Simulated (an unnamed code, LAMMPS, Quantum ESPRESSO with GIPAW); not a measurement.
# Melt-quench, DFT and GIPAW on a model hydrous aluminosilicate glass

Wanted: shifts and quadrupolar couplings for each kind of site, and the spectra that follow. The system is a hydrous aluminosilicate glass of 36 atoms, Si5Al6H4O21.

This is a report of a sequence of runs, with most program output left out.

## 1. A classical quench

A glass has no crystal structure to start from, so one is made by melting and cooling. A pair potential does this in seconds, where DFT would need days.

5 SiO2, 3 Al2O3, 1 Li2O and 1 Na2O are placed at random in a cube, melted at 3000 K and cooled at 50 K/ps under a pair potential with partial charges, then annealed from 600 K and put through a short minimisation. The parameters are a working set for making starting structures, not a validated force field for this composition.

The input, glass.data:

```
glass

36 atoms
5 atom types

0 7.7473 xlo xhi
0 7.7473 ylo yhi
0 7.7473 zlo zhi

Masses

1 28.085 # Si
2 26.982 # Al
3 6.940 # Li
4 22.990 # Na
5 15.999 # O

Atoms # charge

1 1 2.4000 6.7872 7.2914 2.0652
2 1 2.4000 5.1306 5.6056 3.6223
3 1 2.4000 0.5175 1.7423 7.2196
4 1 2.4000 5.9935 1.7073 6.7117
5 1 2.4000 1.2091 5.9926 3.4553
6 2 1.8000 0.0992 4.9812 0.7939
7 2 1.8000 2.2751 2.0486 0.0887
8 2 1.8000 4.5323 2.8629 1.7035
9 2 1.8000 0.1217 7.0533 7.3856
10 2 1.8000 5.6298 5.5371 7.1345
11 2 1.8000 0.2803 3.8919 4.4414
12 3 0.6000 6.0894 3.9691 3.0124
13 3 0.6000 6.0431 6.6446 5.4630
14 4 0.6000 3.3760 4.4402 1.4373
15 4 0.6000 1.6181 1.2638 2.3418
16 5 -1.2000 5.1449 4.6932 5.6174
17 5 -1.2000 5.3232 1.4037 2.8917
18 5 -1.2000 0.8447 7.7096 4.4616
19 5 -1.2000 2.9502 2.3789 3.3155
20 5 -1.2000 5.5678 3.4378 6.9253
21 5 -1.2000 2.6094 2.6427 5.3708
22 5 -1.2000 2.8683 7.2537 0.4771
23 5 -1.2000 3.2040 6.3574 6.1974
24 5 -1.2000 4.7682 0.2404 7.7254
[... 9 lines left out ...]
34 5 -1.2000 4.1894 0.3141 5.9487
35 5 -1.2000 3.6926 4.2813 3.9157
36 5 -1.2000 7.2396 4.8318 6.6359
```

The input, in.glass:

```
units metal
atom_style charge
boundary p p p
read_data glass.data
pair_style hybrid/overlay coul/dsf 0.25 8.0 pedone 5.5
pair_coeff * * coul/dsf
pair_coeff 1 1 pedone 0 1 1 20 # Si-Si
pair_coeff 1 2 pedone 0 1 1 20 # Si-Al
pair_coeff 1 3 pedone 0 1 1 20 # Si-Li
pair_coeff 1 4 pedone 0 1 1 20 # Si-Na
pair_coeff 1 5 pedone 0.340554 2.0067 2.1 1 # Si-O
pair_coeff 2 2 pedone 0 1 1 20 # Al-Al
pair_coeff 2 3 pedone 0 1 1 20 # Al-Li
pair_coeff 2 4 pedone 0 1 1 20 # Al-Na
pair_coeff 2 5 pedone 0.361581 1.900442 2.164818 0.9 # Al-O
pair_coeff 3 3 pedone 0 1 1 20 # Li-Li
pair_coeff 3 4 pedone 0 1 1 20 # Li-Na
pair_coeff 3 5 pedone 0.001114 3.429506 2.68136 1 # Li-O
pair_coeff 4 4 pedone 0 1 1 20 # Na-Na
pair_coeff 4 5 pedone 0.023363 1.763867 3.006315 5 # Na-O
pair_coeff 5 5 pedone 0.042395 1.379316 3.618701 22 # O-O
neigh_modify every 1 delay 0 check yes one 4000
minimize 1e-6 1e-6 300 3000
reset_timestep 0
timestep 0.001
velocity all create 3000 325 mom yes rot yes
thermo_style custom step temp pe press vol density
thermo 5000
fix 1 all nvt temp 3000 3000 0.1
run 20000
unfix 1
timestep 0.002
thermo 2250
dump 1 all custom 5400 quench.dump id type xs ys zs
dump_modify 1 sort id
fix 2 all nvt temp 3000 300 0.1
run 27000
unfix 2
undump 1
thermo 2500
fix 3 all npt temp 600 300 0.1 iso 1.0 1.0 1.0
run 15000
unfix 3
fix 4 all box/relax iso 0.0
minimize 1e-10 1e-8 2000 20000
write_dump all custom final.dump id type xs ys zs modify sort id
```

Launch:

```bash
$ lmp -in in.glass -log none -nocite
```

After the quench: 2 Li and 2 Na replaced by H on a nearby oxygen, under-bonded ones first and one H each.

## 2. DFT relaxation

Shieldings move by ppm for hundredths of an ångström, so the atoms must first be relaxed by DFT. Cell and atoms are free. D3 dispersion is added for the weak contacts.

This step: DFT, PBE-D3(BJ), plane waves, PAW, scalar-relativistic, relaxation; PAW set soft_1 (unnamed code).

The input, input.yaml:

```yaml
crystal:
  lattice:
    - [7.6360688657, 0.0, 0.0]
    - [0.0, 7.6360688657, 0.0]
    - [0.0, 0.0, 7.6360688657]
  atoms:
    - { symbol: Si, position: [0.678232, 0.104454, 0.510274] }
    - { symbol: Si, position: [0.192211, 0.929362, 0.718662] }
    - { symbol: Si, position: [0.436164, 0.446045, 0.049196] }
    - { symbol: Si, position: [0.103925, 0.815315, 0.341583] }
    - { symbol: Si, position: [0.387052, 0.40304, 0.444627] }
    - { symbol: Al, position: [0.550608, 0.757471, 0.612871] }
    - { symbol: Al, position: [0.493592, 0.809404, 0.231322] }
    - { symbol: Al, position: [0.149286, 0.333604, 0.765951] }
[... 24 atom lines left out ...]
    - { symbol: O, position: [0.272286, 0.806492, 0.215644] }
    - { symbol: O, position: [0.142215, 0.934169, 0.512454] }
    - { symbol: O, position: [0.038996, 0.637553, 0.446911] }
    - { symbol: O, position: [0.446712, 0.603321, 0.476493] }
  symmetry: { detect: false }
kpoints:
  mp_grid: { grid: [2, 2, 2] }
scf:
  occupations: { method: fermi_dirac, width: 0.05 }
hamiltonian:
  xc: pbe
  dispersion: d3bj
  pseudopotentials: { kind: paw, paw: { folder: soft_1 } }
output:
  forces: true
  stress: true
relax:
  f_tol: 0.04
  max_steps: 160
  escape_saddle: false
  cell: { stress_tol: 0.4, fix: [] }
```

Launch:

```bash
$ dft run input.yaml --threads 8 --pin off --max-ram 14336MiB --backend cpu --events-out ev --progress --plain --runs-dir out
```

Run time: 2.9 min. Hardware: 8 threads of Arm Neoverse V1, shared host; peak memory 2 GiB; 22 min of CPU time.

The steps of the relaxation (22 of 48):

```tsv
step	energy less that of the first step (eV)	largest force component (eV/Å)	pressure (GPa)	volume (Å³)
1	0.0000	5.5159	9.26	445.26
3	-5.0436	1.3330	0.20	456.36
5	-5.7192	0.8305	-0.38	448.85
8	-5.8639	0.2568	-0.04	448.15
10	-5.8802	0.1351	-0.04	447.41
12	-5.9120	0.1556	-0.02	444.98
14	-5.9201	0.1475	0.03	444.72
17	-5.9257	0.2915	-0.06	444.41
19	-5.9295	0.0562	0.00	443.96
21*	-5.9888	0.0199	0.18	443.85
23	-6.0047	0.1869	-0.14	442.52
26	-6.0645	0.6170	-0.04	431.24
28	-6.1507	0.4177	0.18	431.64
30	-6.1901	0.1431	-0.07	433.43
32	-6.2040	0.3019	0.02	433.22
35	-6.2253	0.1869	-0.01	435.69
37	-6.2349	0.1514	0.01	436.17
39	-6.1486	0.5654	0.24	434.72
41	-6.2404	0.1254	-0.05	437.03
44	-6.2425	0.0205	-0.01	438.08
46	-6.2429	0.1277	0.08	437.93
48*	-6.2573	0.0299	0.03	438.13
```

Relaxation steps marked * repeat the geometry before them on a plane-wave basis chosen anew for their cell, so energy and pressure can jump there. Other such steps can lie between the rows shown. Relaxation steps 15, 26, 38, 39, 46 were tried and not accepted.

```tsv
cell as run	before	after	change
a (Å)	7.636	7.640	+0.0 %
b (Å)	7.636	7.664	+0.4 %
c (Å)	7.636	7.615	-0.3 %
α (°)	90.00	91.97	+2.2 %
β (°)	90.00	83.16	-7.6 %
γ (°)	90.00	98.18	+9.1 %
volume (Å³/atom)	12.37	12.17	-1.6 %
```

The atoms that moved most (Å, as changes of fractional coordinates times the final cell):

```tsv
atom	dx	dy	dz	length
H12	-0.929	-0.114	-0.301	0.983
O30	0.592	-0.506	-0.033	0.779
O20	0.395	-0.131	-0.544	0.685
O22	-0.121	0.429	-0.482	0.656
H15	-0.166	0.625	-0.039	0.648
O16	0.468	0.357	0.110	0.599
H14	0.055	-0.259	-0.537	0.599
Al9	0.494	-0.090	-0.290	0.580
```

Final coordinates:

```xyz
36
Lattice="7.6072 -0.5427 0.4517 -0.5427 7.6438 -0.1153 0.4517 -0.1153 7.6008" Properties=species:S:1:pos:R:3 pbc="T T T"
Si    5.1645    0.5023    3.9326
Si    1.5108    7.0485    5.4438
Si    2.8886    3.0472    0.5887
Si    0.6219    6.2121    2.6730
Si    2.8266    2.7040    3.5181
Al    4.0928    5.3852    4.7825
Al    3.6968    5.4747    1.9699
Al    1.0982    2.3318    6.2143
Al    6.7499   -0.2353    1.3475
Al    6.9120    4.3470    5.5140
Al    5.9741    1.5163    6.7685
H     3.4872    1.1372    6.8697
H     0.8120    5.4609    6.9080
H     4.7274    6.0732   -0.0950
H     6.8049    1.7853    2.8535
O     7.3189    6.3858    1.9927
O     2.8547    6.2194    5.6154
O     2.3172    2.4022    1.9902
O     1.6345    2.6936    4.5579
O     6.8993    0.9337    0.0680
O     3.9365    1.5191    3.8359
O     6.2743    0.9734    2.7212
O     4.3825    6.5757    3.3691
O     0.3756    5.9654    6.1841
O     2.1445    0.7802    6.3842
O     2.0875    3.3413    7.2747
O     4.2521    1.6990    7.3550
O     4.0325    4.1104    0.9039
O     5.8191    0.4988    5.3724
O     4.6918    6.5561    0.7808
O     5.3667    5.0128    5.8287
O     7.0825    2.8146    6.3379
O     2.0090    5.8345    1.9589
O     0.9083    7.2685    3.9519
O    -0.1652    4.9718    3.3981
O     3.6378    4.1733    3.5491
```

## 3. Field gradients

Nuclei with spin above ½ feel the field gradient, which sets the width and offset of their lines. It is a ground-state property, so one SCF run gives it.

This step: DFT, PBE, plane waves, PAW, scalar-relativistic, field gradients; PAW set soft_1, on the relaxed atoms.

The input, input.yaml:

```yaml
crystal:
  lattice:
    - [7.60716066, -0.54271939, 0.45171475]
    - [-0.54271939, 7.64379493, -0.11527143]
    - [0.45171475, -0.11527143, 7.60080152]
  atoms:
    - { symbol: Si, position: [0.65893586, 0.11974325, 0.48004662] }
    - { symbol: Si, position: [0.22370372, 0.94881622, 0.71731105] }
[... 28 atom lines left out ...]
    - { symbol: O, position: [0.7130088, 0.71751153, 0.73536495] }
    - { symbol: O, position: [0.9160993, 0.44511961, 0.7861522] }
    - { symbol: O, position: [0.30542909, 0.78877576, 0.25153697] }
    - { symbol: O, position: [0.15741726, 0.96999745, 0.52528508] }
    - { symbol: O, position: [-0.00197547, 0.65719115, 0.45715575] }
    - { symbol: O, position: [0.49362798, 0.58775166, 0.44651399] }
  symmetry: { detect: false }
kpoints:
  mp_grid: { grid: [2, 2, 2] }
scf:
  occupations: { method: fixed }
hamiltonian:
  xc: pbe
  pseudopotentials: { kind: paw, frozen_core: stored, paw: { folder: soft_1 } }
output:
  forces: true
  stress: true
  efg:
    quadrupole_moments_barn: { Al: 0.1466, H: 0.00285783, O: -0.02558 }
  write_density: true
  write_potential: true
  elf: true
  volumetric_format: npy
```

It took 7.3 s on 8 threads; peak memory 2 GiB.

The largest coupling is 17.5 MHz, on Al9 (Al[4]).

Electrostatic potential energy in the bc plane at fractional x = 0.897, with atoms of Al and H and O within 0.2 Å of it. With pseudopotentials it is smooth inside the atoms' cores, unlike the true potential.

Ten even steps from '_' (-28 eV) to '@' (10 eV), each cell a mean:
```
%%%%--____..%%@@@@@@@@@@@@@@@@@@@@@@@@%%%%
@@@@++____--%%%%%%@@@@@@@@@@@@@@@@@@@@@@@@
@@@@@@##**######++::==%%@@%%%%@@@@@@@@@@@@
@@@@@@@@%%####**______++##****##%%@@@@@@@@
@@@@@@@@%%%%%%**______====++==++##@@@@@@@@
@@@@@@@@@@%%%%%%++--==++**@@%%==**%%@@@@@@
@@@@@@@@@@@@@@@@@@%%##++**@@%%==**%%@@@@@@
@@@@@@@@@@@@@@@@@@@@%%**==++++++##@@@@@@@@
@@@@@@@@@@@@@@@@@@@@@@%%**++**##%%@@@@@@@@
@@@@@@@@@@@@@@@@@@@@@@@@%%%%%%@@@@@@@@@@@@
@@@@@@@@@@@@@@@@@@@@@@@@@@%%%%@@@@@@@@@@@@
@@@@@@@@%%%%##%%%%@@@@@@@@@@@@@@@@@@@@@@@@
@@@@@@%%**++..==%%@@@@@@@@@@@@@@@@@@@@@@@@
@@%%%%++....__--%%@@@@@@@@@@@@@@@@@@@@@@@@
######**==++++##%%@@@@@@@@@@@@@@@@@@@@%%%%
======**##%%%%@@@@@@@@@@@@@@@@@@@@@@@@%%++
%%%%==++%%@@@@@@@@@@@@@@@@@@@@@@@@@@%%**==
@@@@++++%%@@@@@@@@@@@@@@@@@@@@@@@@@@%%++++
****==++##@@@@@@@@@@@@@@@@@@@@@@@@@@%%**==
==++==____==@@@@@@@@@@@@@@@@@@@@@@@@%%##**
```
Columns run along b (7.7 Å; values clipped at the 3rd and 97th percentile), rows up along c (7.6 Å). Atoms in or near the plane, at fractional coordinates: Al at (0.03, 0.13), Al at (0.64, 0.68), H at (0.30, 0.33), O at (0.19, 0.96), O at (0.45, 0.79).

ELF in the bc plane at fractional x = 0.897, with atoms of Al and H and O within 0.2 Å of it. It is the smooth field of the valence electrons, not physical close to the nuclei.

Ten even steps from '_' (0.00) to '@' (0.97), each cell a mean:
```
--##%%**++%%**....::--::__________________
::**%%######==..==**##++::____......______
..==**####++..==##%%%%##==____..::..______
__..::----..::####++##%%++..__......______
____________--####++##%%++________________
____......__::**%%%%%%##::______..________
__..----::____--**##**==________..________
__..--==::______::--::............________
____..::..____________::==**++--..________
____________________..==##%%##**--________
______........______::++##%%%%**--..______
____--++++++++==____::++##%%##++::________
__..++####%%@@@@--__..==****++::____::::..
....**%%%%@@@@@@==____..--::..____--++++==
::::**%%####%%##--______________::++####**
::..++##**==--::______________..--**####**
____..::..____________________..::==++**--
____..----::..__________________....::::__
__::**%%##**++::__________________________
::**%%%%##%%**::__________________________
```
Columns run along b (7.7 Å), rows up along c (7.6 Å). Atoms in or near the plane, at fractional coordinates: Al at (0.03, 0.13), Al at (0.64, 0.68), H at (0.30, 0.33), O at (0.19, 0.96), O at (0.45, 0.79).

## 4. The SCF step for GIPAW

The magnetic response is built on the occupied wave functions of its own program, converged tightly since errors pass straight into the currents.

A patched development version of Quantum ESPRESSO. The PAW files were made with ld1.x from the pslibrary 1.0.0 recipes, with GIPAW reconstruction switched on.

The input, scf.in:

```
&control
  calculation = 'scf'
  prefix = 'x'
  outdir = './tmp/'
  pseudo_dir = './'
/
&system
  ibrav = 0
  nat = 36
  ntyp = 4
  ecutwfc = 50
  ecutrho = 330
  nbnd = 84
  nosym = .true.
/
&electrons
  conv_thr = 1.0d-09
  mixing_beta = 0.7
  electron_maxstep = 100
/
ATOMIC_SPECIES
  Si 28.085 Si.pbe-n-kjpaw_psl.1.0.0-gipaw.UPF
  Al 26.982 Al.pbe-n-kjpaw_psl.1.0.0-gipaw.UPF
  H 1.008 H.pbe-kjpaw_psl.1.0.0-gipaw.UPF
  O 15.999 O.pbe-n-kjpaw_psl.1.0.0-gipaw.UPF
CELL_PARAMETERS angstrom
  7.60716066 -0.54271939 0.45171475
  -0.54271939 7.64379493 -0.11527143
  0.45171475 -0.11527143 7.60080152
ATOMIC_POSITIONS crystal
  Si 0.65893586 0.11974325 0.48004662
  Si 0.22370372 0.94881622 0.71731105
  Si 0.40673917 0.42842697 0.05977603
  Si 0.11951473 0.82657251 0.35710644
  Si 0.37266058 0.38694456 0.44657584
  Al 0.55566371 0.75312963 0.60760953
  Al 0.52577210 0.75716833 0.23940548
  Al 0.11918438 0.32581946 0.81543951
[... 24 atom lines left out ...]
  O 0.30542909 0.78877576 0.25153697
  O 0.15741726 0.96999745 0.52528508
  O -0.00197547 0.65719115 0.45715575
  O 0.49362798 0.58775166 0.44651399
K_POINTS automatic
  2 2 2 1 1 1
```

Launch:

```bash
$ mpirun -np 8 pw.x -nk 2 -in scf.in > scf.out
```

## 5. Magnetic response

A weak, long-wave magnetic field induces currents, and the field that they make at each nucleus is its shielding.

The input, nmr.in:

```
&inputgipaw
  job = 'nmr'
  prefix = 'x'
  tmp_dir = './tmp/'
  restart_mode = 'from_scratch'
  verbosity = 'low'
  q_gipaw = 0.01
  spline_ps = .true.
  conv_threshold = 1.0d-12
  use_nmr_macroscopic_shape = .false.
  pawproj(1) = .true.
  pawproj(2) = .true.
  pawproj(3) = .true.
  pawproj(4) = .true.
/
```

Launch:

```bash
$ mpirun -np 8 gipaw.x -in nmr.in > nmr.out
```

This build of gipaw.x prints that it isn't audited and that its numbers are no references by themselves.

The f-sum rule, a check on cutoff and mesh, is missed by at most 0.020 electrons on its diagonal, or 5.6e-4 an atom.

(Continued in part 2 of 2.)

[Logs are printed without paths, hosts, clocks, repeated set-up lines and the standing remarks that a program may print on its own settings, such as how far it seeks lower states.]

[Hosts, paths, dates, database ids (printed as entryN), source tags and the programs' standing remarks are cut or masked in the printed files.]

[Where a shifted k mesh is named, it is that of the shielding runs; field gradients and relaxations by the unnamed code can have run on the unshifted mesh.]

[This study's Quantum ESPRESSO runs used a patched development version (8.0dev).]
